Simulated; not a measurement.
## Pt-Ti stack of (100) layers: phonons along a line and the smearing

Wanted: frequencies of Pt-Ti stack of (100) layers solved wavevector by wavevector at several smearings. The first relaxation steps of the session are not shown, so no cell shown is the starting entry, unless a step says so.

Calculated with an electronic-structure code; DFT PBEsol, scalar-relativistic, plane waves, PAW; PAW set soft_1.

**1. The cell after earlier relaxation steps**

The cell holds 2 atoms: 1 Pt and 1 Ti. Its edges and angles: a = 2.748 Å, b = 2.748 Å, c = 27.933 Å, α = 90.0°, β = 90.0°, γ = 90.0°. Vacuum lies along c.

**2. Tight relaxation**

Phonons are second derivatives about the minimum, so the remaining forces must be small: the thresholds are tightened. Earlier relaxation steps are not shown.

Input file input.yaml:

```yaml
crystal:
  lattice:
    - [2.7475162132, 0.0, 0.0]
    - [0.0, 2.7475162132, 0.0]
    - [0.0, 0.0, 27.9332573082]
  atoms:
    - { symbol: Pt, position: [0.0, 0.0, 0.2027285646] }
    - { symbol: Ti, position: [0.5, 0.5, 0.2650518255] }
  periodic: [true, true, false]
kpoints:
  mp_grid: { grid: [12, 12, 1] }
hamiltonian:
  xc: pbesol
  pseudopotentials: { kind: paw, paw: { folder: soft_1 }, xc_functional: pbe }
scf:
  occupations: { method: methfessel_paxton, width: 0.2 }
output:
  forces: true
  stress: true
  eigenvalues: true
  write_density: true
  write_potential: true
  elf: true
  volumetric_format: npy
relax:
  adjacent_minimum: "off"
  f_tol: 0.001
  max_steps: 60
  cell: { stress_2d_tol: 0.002 }
```

On the command line:

```console
> dft run input.yaml --threads 4 --pin off --max-ram 12288MiB --backend cpu --events-out ev --progress --plain --runs-dir out
```

Numbers of over 12 decimals in the logs are rounded to 6 here.

Log:

```text
[the first part of the log is left out]
  E_xc         = -345.479867
  E_vxc        = -414.781702  (∫ρ·V_xc dr)
  E_paw        = -10364.397925  (= ΣΔE_a)
  E_vpaw       = -496.316440  (= ΣTr[D̂ρ^β])
  E_aug_tail   = 0.001059  (compensation charges beyond the density's cutoff)
  E_ewald      = 28291.576860
  E_core_change = 0.426416  (= ΣΔE_core)
  E_smearing   = -0.008004  (= −TS)
  E_closure    = -0.000000  (closes the sum)
  Σ components = -14858.453025   (vs F -14858.453025, Δ=0.00e0)
--- Forces (eV/Å), atoms counted from 1 ---
  atom   1  Pt    -0.00000000    -0.00000000     0.00000381
  atom   2  Ti     0.00000000     0.00000000    -0.00000376
  max |Σ_I F_I| component: 4.93e-8 eV/Å
--- 2D stress c σ (N/m, compression-positive) ---
       -0.000115       0.000000      -0.000000
        0.000000      -0.000115       0.000000
       -0.000000       0.000000      -0.000000
  P = ½ c Tr σ = -0.0001 N/m
--- Band table (eV; the first three rows and the last of 28) ---
  k-point 0: bands = ["-103.0976", "-61.4179", "-57.2432", "-57.0678", "-57.0678", "-37.8960", "-37.4162", "-37.4162", "-12.1073", "-10.2017", "-9.7091", "-6.6625", "-6.6625", "-6.1179", "-5.4897", "-5.3512", "-4.4808", "-2.3623", "-2.1399"]
  k-point 1: bands = ["-103.0967", "-61.4124", "-57.2420", "-57.0865", "-57.0662", "-37.8910", "-37.4583", "-37.4126", "-11.9251", "-10.0931", "-9.5902", "-7.0285", "-6.6539", "-5.8466", "-5.5110", "-5.3468", "-4.4442", "-2.8467", "-2.0951"]
  k-point 2: bands = ["-103.0944", "-61.3973", "-57.2387", "-57.1373", "-57.0620", "-37.8776", "-37.5722", "-37.4027", "-11.4540", "-9.7870", "-9.2175", "-7.5838", "-6.6358", "-5.9058", "-5.4637", "-5.0586", "-4.3295", "-3.2064", "-2.0241"]
  k-point 27: bands = ["-103.0723", "-61.2533", "-57.3182", "-57.3182", "-57.1980", "-37.9407", "-37.9407", "-37.7615", "-10.2397", "-9.0711", "-9.0711", "-8.6383", "-4.5185", "-3.9721", "-3.9721", "-3.8564", "-2.1771", "-0.5021", "0.1105"]
--- Relaxed structure (4 steps of the walk, 4 accepted, 1 SCFs on fresh bases) ---
  F+E_penalty+E_count = -14858.45302532 eV   max|allowed force component| = 3.788e-6 eV/Å   (the final SCF, on the basis selected at the relaxed cell)
  cell:  # Å, volume = 210.9523 Å³
    - [2.748092, 0, 0]
    - [0, 2.748092, 0.0]
    - [0, 0.0, 27.9332573082]
  atoms:
    - { symbol: Pt, position: [0, 0, 0.202754] }
    - { symbol: Ti, position: [0.5, 0.5, 0.265026] }
```

Wall time 20 s (4 threads of Arm Neoverse V1, shared host); peak memory 0.54 GiB.

Little changed from the start: no atom moved by 0.005 Å and no cell edge by 0.1 %.

Numbers from this step:

| Item | Value |
| --- | --- |
| metallic on mesh | yes |
| gap on the k-mesh | 0 eV |

Electrostatic potential energy in the ca plane at fractional y = 0.000, with atoms of Pt within 0.2 Å of it. With pseudopotentials it is smooth inside the atoms' cores, unlike the true potential.

Ten even steps from '0' (-59 eV) to '9' (0 eV), each cell a mean:
```
99999999999985000169999999999999999999999999
99999999999997301489999999999999999999999999
99999999999999766889899999999999999999999999
99999999999999988998889999999999999999999999
99999999999999888899889999999999999999999999
99999999999998523689999999999999999999999999
99999999999996100279999999999999999999999999
99999999999984000069999999999999999999999999
```
Columns run along c (16.0 Å, from fractional 0.00 to 0.57 of the cell; values clipped at the 3rd and 97th percentile), rows up along a (2.7 Å). Atoms in or near the plane, at fractional coordinates: Pt at (0.20, 0.00).

ELF in the ca plane at fractional y = 0.000, with atoms of Pt within 0.2 Å of it. It is the smooth field of the valence electrons, not physical close to the nuclei.

Ten even steps from '0' (0.00) to '9' (0.81), each cell a mean:
```
00000000001235677644458998631000000000000000
00000000001124566544346887521000000000000000
00000000000123344343335675310000000000000000
00000000000123343443335665310000000000000000
00000000000123333343335665310000000000000000
00000000000123455444346776420000000000000000
00000000001234666644457998631000000000000000
00000000001235677644468999631000000000000000
```
Columns run along c (16.0 Å, from fractional 0.00 to 0.57 of the cell), rows up along a (2.7 Å). Atoms in or near the plane, at fractional coordinates: Pt at (0.20, 0.00).

Valence density in the ca plane at fractional y = 0.000, with atoms of Pt within 0.2 Å of it. It is the smooth field of the valence electrons, not physical close to the nuclei.

Values in units of 1e0 e/Å³, 5 rows by 16 columns, each cell a mean:
```
0.0 0.0 0.0 0.0 0.3 6.3 2.9 0.2 0.1 0.0 0.0 0.0 0.0 0.0 0.0 0.0
0.0 0.0 0.0 0.0 0.1 1.2 0.7 0.2 0.1 0.0 0.0 0.0 0.0 0.0 0.0 0.0
0.0 0.0 0.0 0.0 0.1 0.4 0.4 0.2 0.1 0.0 0.0 0.0 0.0 0.0 0.0 0.0
0.0 0.0 0.0 0.0 0.2 2.5 1.2 0.2 0.1 0.0 0.0 0.0 0.0 0.0 0.0 0.0
0.0 0.0 0.0 0.0 0.4 8.0 3.7 0.2 0.1 0.0 0.0 0.0 0.0 0.0 0.0 0.0
```
Columns run along c (16.0 Å, from fractional 0.00 to 0.57 of the cell), rows up along a (2.7 Å). Atoms in or near the plane, at fractional coordinates: Pt at (0.20, 0.00).

**3. Wavevectors along a line: Fermi–Dirac smearing of 0.1 eV**

Each wavevector is solved by itself, so no interpolation smooths a dip of the branch.

Input file input.yaml:

```yaml
crystal:
  lattice:
    - [2.748092233, 0.0, 0.0]
    - [0.0, 2.748092233, 0.0]
    - [0.0, 0.0, 27.9332573082]
  atoms:
    - { symbol: Pt, position: [0.0, 0.0, 0.2027543643] }
    - { symbol: Ti, position: [0.5, 0.5, 0.2650260258] }
  periodic: [true, true, false]
kpoints:
  mp_grid: { grid: [20, 20, 1] }
hamiltonian:
  xc: pbesol
  pseudopotentials: { kind: paw, paw: { folder: soft_1 }, xc_functional: pbe }
scf:
  occupations: { method: fermi_dirac, width: 0.1 }
output:
  eigenvalues: true
phonons:
  method: dfpt
  qpoints: [[0, 0, 0], [0.0, 0.25, 0.0], [0.0, 0.5, 0.0]]
```

Log:

```text
[...]
Crystal: 2 atoms, lattice volume = 210.952 Å³
Basis set: ecut = 420 eV, 4185 PW (Γ), exchange–correlation on 40×40×384 points (8 copies of the dense FFT grid, shifted against one another)
Bands: 19, of which v1, the nominal top of the filled ones, is band 15 counted from 1 (14 counted from 0)
Symmetry: 8 space group operations
k-points: 66 of 400
[...]
SCF iter   1: F=—  HF=-14861.056629 eV  |F-HF|=—  |Δ(HF+E_count)|=         —  Δρ=6.28e-2  dr2=3.48e1  ethr=3.10e-3  ⟨swp⟩=12.9  Hψ=10670  notcnv=0
[...]
SCF iter  15: F=-14858.518750 eV  HF=-14858.518750 eV  |F-HF|=8.91e-11  |Δ(HF+E_count)|=  3.77e-10  Δρ=3.18e-8  dr2=2.01e-12  ethr=1.00e-12  ⟨swp⟩=13.3  Hψ=9633  notcnv=0
SCF 1 converged in 15 iterations: F = -14858.518750 eV  dr2 = 2.01e-12
[...]
NSCF: frozen V_eff on 66 k-points
[...]
DFPT response loops at q = (0, 0, 0) (fractional): preconditioner auto → none (partly filled bands, converged f_vac=0.776); β = 0.50; Broyden in place of MSR1
[...]
SCF converged after 15 iterations
Free energy (F): -14858.518750 eV
[...]
Internal energy: -14858.396144 eV  (E = F + TS)
E sigma→0 (E₀):  -14858.457447 eV
Entropy (-TS):   -0.122606 eV (-61.303 meV/atom)
Fermi energy:    -4.639607 eV
[...]
--- Band table (eV; the first three rows and the last of 66) ---
  k-point 0: bands = [... 11 lower, -6.7635, -6.7635, -6.1740, -5.5465, -5.4786, -4.5239, -2.4260, -2.1976]
  k-point 1: bands = [... 11 lower, -6.9226, -6.7603, -6.0512, -5.5379, -5.4922, -4.5111, -2.6955, -2.1803]
  k-point 2: bands = [... 11 lower, -7.2333, -6.7515, -5.8303, -5.7028, -5.3504, -4.4733, -3.0043, -2.1372]
  k-point 65: bands = [... 11 lower, -8.7055, -4.5917, -4.0378, -4.0378, -3.9939, -2.2344, -0.5497, 0.0322]
--- Phonons (Γ-DFPT): 4 representative perturbations + reference (Σ response iterations 25) ---
  ASR residual: 1.511e-3 → 0.000e0 eV/Å²; symmetrization residual: 1.857e-6 eV/Å²
  ASR residual per site (eV/Å²): 6.59e-4 1.51e-3
  Γ frequencies (cm⁻¹): 0.00 0.00 0.00 157.18 157.18 244.20
  non-analytic LO–TO correction: not included (Born effective charges unavailable; polar crystals: no LO–TO splitting at Γ)
--- Phonons (arbitrary-q DFPT): 3 explicit q-points ---
  q = [0, 0, 0] (of the zone-centre solve; hermiticity 4.41e-7, symmetrization 3.02e-12): -0.00 -0.00 0.00 157.18 157.18 244.20
  q = [0, 0.25, 0] (6 solved perturbations on 220 of 400 k-point pairs; hermiticity 1.21e-6, symmetrization 1.92e-9): 28.24 47.50 61.00 130.62 146.97 253.84
[...]
sum rule: each row above includes the acoustic sum rule's correction from the zone centre's row sums; it moved no ω² by more than (2.93 cm⁻¹)²
```

The job ended after 5.6 min (4 threads; peak memory 2.1 GiB; 22 min of CPU time).

The column dr2 measures how far the density is from self-consistency, as an energy; F and HF (Harris–Foulkes) agree once it is small.

Each wavevector solved by linear response. The frequency by |q| along the line:

```csv
|q| along the line (Å⁻¹),mode 1 (cm⁻¹),mode 2 (cm⁻¹),mode 3 (cm⁻¹),mode 4 (cm⁻¹),mode 5 (cm⁻¹),mode 6 (cm⁻¹)
0.000,0,0,0,157,157,244
0.572,28.2,47.5,61,131,147,254
1.143,67.8,101,103,103,203,269
```

**4. Phonons along a line: Fermi–Dirac smearing of 0.25 eV**

Each wavevector is solved by itself, so no interpolation smooths a dip of the branch.

Edit input.yaml of step 3 so:

```diff
@@ -15,3 +15,3 @@
 scf:
-  occupations: { method: fermi_dirac, width: 0.1 }
+  occupations: { method: fermi_dirac, width: 0.25 }
 output:
```

Wider smearing eases the sum over k-points of a metal but moves the result away from its zero-temperature value.

Log:

```text
band count auto-derived: 21 (N_el = 30.0; filled up to band 15; 19 by the electrons, moments and atoms)
[...]
Crystal: 2 atoms, lattice volume = 210.952 Å³
Basis set: ecut = 420 eV, 4185 PW (Γ), exchange–correlation on 40×40×384 points (8 copies of the dense FFT grid, shifted against one another)
Bands: 21, of which v1, the nominal top of the filled ones, is band 15 counted from 1 (14 counted from 0)
Symmetry: 8 space group operations
k-points: 66 of 400
[...]
SCF iter   1: F=—  HF=-14861.321422 eV  |F-HF|=—  |Δ(HF+E_count)|=         —  Δρ=6.29e-2  dr2=3.47e1  ethr=3.10e-3  ⟨swp⟩=12.2  Hψ=11576  notcnv=0
[...]
SCF iter  14: F=-14858.795485 eV  HF=-14858.795485 eV  |F-HF|=3.98e-10  |Δ(HF+E_count)|=   4.27e-9  Δρ=4.70e-8  dr2=5.19e-12  ethr=1.00e-12  ⟨swp⟩=13.1  Hψ=12236  notcnv=0
SCF 1 converged in 14 iterations: F = -14858.795485 eV  dr2 = 5.19e-12
[...]
WARN: eigensolver did not converge (k=27): 1 band(s) unlocked after 2 eigensolves, warm-restarted (20 sweeps on the last) at ethr=1.49e-12 eV (storage-precision floor; scheduled 1.00e-12 eV) (lowest unlocked band 20, counted from 0; max residual 5.26e-6 eV among the unlocked bands, 5.26e-6 eV over every band; other slots of this pass that fall short are told together in one closing line; warning suppressed until the next SCF loop or pass starts)
WARN: eigensolver did not converge in 10 slots of this pass, the one above among them; of largest residual over every band (k=52): 1 band(s) unlocked (lowest unlocked band 20, counted from 0; max residual 4.81e-4 eV among the unlocked bands, 4.81e-4 eV over every band); of lowest unlocked band (k=27): band 20
[...]
SCF converged after 14 iterations
Free energy (F): -14858.795485 eV
[...]
Internal energy: -14858.192350 eV  (E = F + TS)
E sigma→0 (E₀):  -14858.493918 eV
Entropy (-TS):   -0.603134 eV (-301.567 meV/atom)
Fermi energy:    -4.694468 eV
[...]
--- Band table (eV; the first three rows and the last of 66) ---
  k-point 0: bands = [... 11 lower, -6.8350, -6.8350, -6.2494, -5.6214, -5.5539, -4.5996, -2.4795, -2.2459, ... 2 higher]
  k-point 1: bands = [... 11 lower, -6.9936, -6.8318, -6.1279, -5.6129, -5.5669, -4.5863, -2.7466, -2.2286, ... 2 higher]
  k-point 2: bands = [... 11 lower, -7.3036, -6.8232, -5.9100, -5.7775, -5.4248, -4.5469, -3.0548, -2.1857, ... 2 higher]
  k-point 65: bands = [... 11 lower, -8.7897, -4.6667, -4.0977, -4.0977, -4.0703, -2.2836, -0.6053, -0.0465, ... 2 higher]
[...]
ASR residual: 4.615e-3 → 0.000e0 eV/Å²; symmetrization residual: 1.514e-5 eV/Å²
  ASR residual per site (eV/Å²): 1.12e-3 4.61e-3
  Γ frequencies (cm⁻¹): 0.00 0.00 0.00 155.24 155.24 240.08
[...]
--- Phonons (arbitrary-q DFPT): 3 explicit q-points ---
[...]
```

The job ended after 6 min (4 threads; peak memory 2.2 GiB; 24 min of CPU time).

Each wavevector solved by linear response. Table of frequency by |q| along the line:

```
|q| along the line (Å⁻¹)  mode 1 (cm⁻¹)  mode 2 (cm⁻¹)  mode 3 (cm⁻¹)  mode 4 (cm⁻¹)  mode 5 (cm⁻¹)  mode 6 (cm⁻¹)
                   0.000              0              0              0            155            155            240
                   0.572           26.1           46.5           81.0            130            162            253
                   1.143           73.2           92.2            102            106            205            277
```

Against step 3 (now smearing width 0.25 eV), the free energy moves by -138.4 meV an atom.

(Continued in part 2 of 2.)

[Logs are printed without paths, hosts, clocks, repeated set-up lines and the standing remarks that a program may print on its own settings, such as how far it seeks lower states.]

[Hosts, paths, dates, database ids (printed as entryN), source tags and the programs' standing remarks are cut or masked in the printed files.]
